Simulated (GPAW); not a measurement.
An input for GPAW 26.7.0 (SnO (honeycomb monolayer)):

```python
import json
import numpy as np
from gpaw.mpi import world
from gpaw.response.g0w0 import G0W0

gw = G0W0('full.gpw',
    filename='gw',
    kpts=[0, 9, 18],
    bands=(8, 12),
    ecut=80.0,
    truncation='2D',
    integrate_gamma='sphere',
    q0_correction=True,
    frequencies={'type': 'nonlinear', 'domega0': 0.15, 'omega2': 15.0},
    eta=0.1,
    nblocksmax=True,
    ecut_extrapolation=True)
gw.calculate()
res = {mode: {k: v for k, v in r.items() if k != 'sigma_eskwn'}
       for mode, r in gw.all_results.items()}

if world.rank == 0:
    with open('result.json', 'w') as f:
        json.dump(res, f, default=lambda x: x.tolist())
```

```sh
mpirun -n 4 gpaw python run.py
```

The stored states that it reads are on a 12×12×1 mesh. The cell holds 2 atoms: 1 Sn and 1 O. Cell: a = 3.227 Å, b = 3.227 Å, c = 11.400 Å, α = 90.0°, β = 90.0°, γ = 120.0°. Vacuum lies along c.

**Question.** Estimate wall time and host memory on 4 MPI ranks of Arm Neoverse V1, shared host.

It took 12 min; on shared hardware allow 6.2 min to 25 min. Peak host memory was 2.3 GiB.

The screening grows as filled bands × empty bands × pairs of k points, times the square of the screening basis for the matrix.

[Paths, hosts, dates, memory and timing lines, banners, echoed tables and standing remarks are left out of the program output.]

[Logs are printed without paths, hosts, clocks, repeated set-up lines and the standing remarks that a program may print on its own settings, such as how far it seeks lower states.]

[Runs of the session that timed out or met a known fault of the program may be left out.]

[Hosts, paths, dates, database ids (printed as entryN), source tags and the programs' standing remarks are cut or masked in the printed files.]
